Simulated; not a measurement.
Records of electronic-structure calculations.

```
! title: LaSb (model cell, started as zinc blende): the cell at rest
! method: DFT PBEsol, scalar-relativistic, plane waves, PAW
! program: unnamed code
! settings of one run: cutoff 420 eV, 8×8×8 k-mesh, fixed occupations
! cost: 3 runs, 10 s in all on 4 threads of Arm Neoverse V1, shared host (the runs of this entry)
! notes: The structure was built from a prototype and need not be the compound’s stable phase. Spin-orbit coupling is left out, which can matter for the heavy elements here. The starting cell was built on a prototype and not taken from a measurement, so the phase need not exist.
! space group after relaxation (within 0.01 Å): F-43m
! lattice constant a: 7.180 Å
! lattice constant b: 7.180 Å
! lattice constant c: 7.180 Å
! volume per atom: 46.3 Å³
! gap on the k-mesh: 1.21 eV
CELL_PARAMETERS angstrom
0.00000 3.58984 3.58984
3.58984 0.00000 3.58984
3.58984 3.58984 0.00000
ATOMIC_POSITIONS crystal
La 0.00000 0.00000 0.00000
Sb 0.25000 0.25000 0.25000
```

[Logs are printed without paths, hosts, clocks, repeated set-up lines and the standing remarks that a program may print on its own settings, such as how far it seeks lower states.]

[Hosts, paths, dates, database ids (printed as entryN), source tags and the programs' standing remarks are cut or masked in the printed files.]
